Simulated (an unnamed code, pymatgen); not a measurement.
# SrTi, a series: Ti on site 2 exchanged with Sr on site 1

```cif
data_sample
_cell_length_a 3.51157
_cell_length_b 16.38036
_cell_length_c 4.52137
_cell_angle_alpha 90.0000
_cell_angle_beta 90.0000
_cell_angle_gamma 90.0000
_space_group_name_H-M_alt 'Cmcm'
_space_group_IT_number 63
loop_
_space_group_symop_operation_xyz
  'x,y,z'
  '-x,-y,-z'
  '-x,-y,z+1/2'
  'x,y,-z+1/2'
  'x,-y,-z'
  '-x,y,z'
  '-x,y,-z+1/2'
  'x,-y,z+1/2'
  'x+1/2,y+1/2,z'
  '-x+1/2,-y+1/2,-z'
  '-x+1/2,-y+1/2,z+1/2'
  'x+1/2,y+1/2,-z+1/2'
  'x+1/2,-y+1/2,-z'
  '-x+1/2,y+1/2,z'
  '-x+1/2,y+1/2,-z+1/2'
  'x+1/2,-y+1/2,z+1/2'
loop_
_atom_site_label
_atom_site_type_symbol
_atom_site_fract_x
_atom_site_fract_y
_atom_site_fract_z
_atom_site_occupancy
  Sr1 Sr 0.500000 0.65199 0.250000 1
  Ti1 Ti 0.500000 0.97049 0.250000 1
```

The structure is made up (other elements in a known structure type) and was relaxed with DFT (PBE) in that symmetry; it need not be stable.

Simulated with pymatgen: kinematic powder X-ray diffraction, neutral independent atoms without anomalous dispersion, Lorentz-polarisation factor of an unpolarised beam without monochromator; no thermal factor.

Radiation: Co Kα1 X-rays, λ = 1.78896 Å; lines of intensity 0.1 or more. Sites are counted in the order of the table. The series: Ti on site 2 exchanged with Sr on site 1. At x = 0.5 the mixed sites hold 0.5 Sr, 0.5 Ti (multiplicity 4); 0.5 Ti, 0.5 Sr (multiplicity 4), and the other members scale with x.

The cell is held, so positions stay and only intensities move (strongest line of each pattern = 100).

| 2θ (°) | hkl | x = 0 | 0.15 | 0.2 | 0.5 |
| --- | --- | --- | --- | --- | --- |
| 12.54 | 020 | 11.6 | 23.1 | 27.8 | 66.0 |
| 25.23 | 040 | 7.8 | 4.2 | 3.2 | <0.1 |
| 26.12 | 021 | 58.3 | 45.9 | 42.0 | 22.4 |
| 30.20 | 110 | 0.1 | 0.3 | 0.8 | 7.5 |
| 34.28 | 041 | 52.7 | 53.6 | 53.9 | 55.8 |
| 35.26 | 130 | 100.0 | 100.0 | 100.0 | 100.0 |
| 38.19 | 111 | 66.8 | 61.2 | 59.4 | 49.0 |
| 38.25 | 060 | 23.5 | 22.6 | 22.3 | 20.4 |
| 42.41 | 131 | 18.4 | 19.8 | 20.3 | 23.3 |
| 43.85 | 150 | 1.8 | 2.5 | 2.8 | 4.8 |
| 45.01 | 061 | 25.3 | 26.9 | 27.4 | 30.9 |
| 46.62 | 002 | 26.6 | 26.9 | 27.0 | 27.6 |
| 48.47 | 022 | 0.5 | 1.3 | 1.6 | 4.4 |
| 49.99 | 151 | 12.3 | 7.5 | 6.2 | 0.9 |
| 51.81 | 080 | 0.6 | 0.5 | 0.5 | 0.5 |
| 53.74 | 042 | 2.3 | 1.2 | 0.9 | <0.1 |
| 54.69 | 170 | 8.6 | 6.9 | 6.4 | 3.6 |
| 56.55 | 112 | 0.1 | <0.1 | 0.2 | 2.5 |
| 57.31 | 081 | 2.6 | 1.3 | 0.9 | <0.1 |
| 59.77 | 132 | 42.7 | 42.7 | 42.7 | 42.6 |
| 60.02 | 171 | 16.9 | 18.8 | 19.4 | 23.5 |
| 61.25 | 200 | 11.6 | 11.8 | 11.8 | 12.1 |
| 61.82 | 062 | 11.5 | 11.0 | 10.8 | 9.8 |
| 62.80 | 220 | 0.2 | 0.5 | 0.7 | 2.0 |

Among lines that reach an intensity of 2 and stay in both lists, at x = 0.5 110 rises most in proportion (0.1 to 7.5) and 151 falls most (12.3 to 0.9). Each list is scaled to its own strongest line, so a change of that line moves all others; ratios of lines are what counts.

The contrast between Ti and Sr is 16 electrons for X-rays and 10.46 fm for neutrons (-3.438 and 7.02 fm).

Q: Read x from I(110) = 2.26, I(151) = 3.91.

The ratio I(110)/I(151) runs 0.008 at 0, 0.045 at 0.15, 0.127 at 0.2, 8.568 at 0.5. The sample's 0.578 interpolates to 0.308 on a logarithmic scale of the ratio; the value used was 0.3.

The same ends with neutrons of λ = 1.225 Å (isotropic B of 0.81 Å² (Sr) and 1.43 Å² (Ti)), 2θ from 0° to 55°, the lines of either list (24 at most); a dash means under 0.1:

```
2θ (°)  hkl  x = 0    0.5
  8.58  020  100.0   41.8
 17.20  040   51.5      -
 17.80  021   93.2   18.4
 20.55  110   61.8    6.8
 23.28  041    4.0   54.6
 23.94  130   12.6  100.0
 25.89  111   37.1   52.4
 25.93  060    7.1   21.8
 28.68  131      -   27.5
 29.63  150    3.2    5.8
 30.39  061    0.2   38.8
 31.44  002    3.2   36.0
 32.65  022   13.1    6.0
 33.64  151   78.0    1.2
 34.81  080    0.3    0.7
 36.06  042   22.7      -
 36.67  170   19.0    5.7
 37.86  112   35.0    4.2
 38.34  081   32.9      -
 39.90  132    9.3   75.0
 40.05  171      -   41.6
 40.83  200    2.0   21.9
 41.19  062    5.7   18.0
 41.80  220    7.8    3.8
```

Wall times in the study that this comes from, which may hold more runs than are used here (SrTi), all on 4 threads of Arm Neoverse V1, shared host:

| program | run | level | atoms | k-mesh | cutoff | runs | wall time |
| --- | --- | --- | --- | --- | --- | --- | --- |
| pymatgen | X-ray powder pattern | – | – | – | – | 5 | 1.5 s each |
| pymatgen | neutron powder pattern | – | – | – | – | 2 | 1.5 s each |
| unnamed code | cell relaxation | PBE | 4 | 6×6×6 | 420 eV | 1 | 59 s |

[Logs are printed without paths, hosts, clocks, repeated set-up lines and the standing remarks that a program may print on its own settings, such as how far it seeks lower states.]

[A formula made up here can match a known compound.]
